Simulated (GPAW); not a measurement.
# H2 in line between two Sn chains: current against bias, fitted and tested on a withheld row

System: H2 in line between two Sn chains, 10 Sn and 2 H in the cell. Cell as run: a = 9.000, b = 9.000, c = 28.827 Å, angles 90.0, 90.0, 90.0°, 12 atoms. From the study “Ballistic transport through H2 in line between two Sn chains, cheap and dear”.

Method: GPAW LCAO, PAW setups; Landauer transmission from Green's functions with principal layers (ASE), zero bias; GPAW LCAO, PAW setups; Landauer transmission from Green's functions with principal layers (ASE), zero bias (GPAW 26.7.0). Settings shared by all rows: DZP basis, PBE, grid spacing 0.2 Å, smearing width 0.1 eV, energies (-2, 2, 0.05) eV, broadening 0.0001 eV, 1×1×3 SCF mesh, 14 k-points along the leads, period 8.25 Å, temperature 77 K. The geometry was built from estimated bond lengths and not relaxed, so the numbers describe this model structure. Spin-orbit coupling is left out, which matters for the heavy atoms here. The currents use the zero-bias T(E) throughout, which holds only while the bias is small against the distance to the nearest feature.

Current through one cell, from the zero-bias transmission. not self-consistent under bias; the bias window is split evenly.

Results; the value marked ? is withheld:

| bias (V) | current (μA) |
| --- | --- |
| 0.1 | 15.7 |
| 0.2 | 31.2 |
| 0.5 | 76.0 |
| 1 | 142.2 |
| 1.5 | ? |
| 2 | 247.9 |

Q: Fit the rows given and predict the current at bias = 1.5 V.

**Law.** With a transmission fixed at zero bias and a window split evenly, the current is odd in the bias: the first term is the conductance and the next ones follow the change of the transmission across the window. In symbols, I = c1 V + c3 V³ + c5 V⁵, with current in μA.

**Fit.** Least squares on 5 rows gives c1 = 156.017, c3 = -15.769 and c5 = 1.9381.

| bias (V) | computed | fit | computed − fit |
| --- | --- | --- | --- |
| 0.1 | 15.7 | 15.59 | 0.11 |
| 0.2 | 31.2 | 31.08 | 0.12 |
| 0.5 | 76.0 | 76.10 | -0.10 |
| 1 | 142.2 | 142.19 | 0.01 |
| 2 | 247.9 | 247.90 | 0.00 |

In this fit the linear term is a conductance of 2.01 G₀ (G₀ = 77.48 μS).

**Prediction.** At bias = 1.5 V the law predicts 195.52 μA. The computed value is 199.0 μA, 3.48 above the prediction (1.8 % of it). The row lies between fitted rows, so this is an interpolation. The miss is 40 times the rms residual of the fit, 0.09.

Run time: 26 s on 1 thread of AMD EPYC 9R45 (Zen 5), shared host (GPAW, transmission, PBE, LCAO, Sn5H, 12 atoms, k-mesh 1×1×3, basis dzp, transverse mesh 1×1).

[Hosts, paths, dates, database ids (printed as entryN), source tags and the programs' standing remarks are cut or masked in the printed files.]
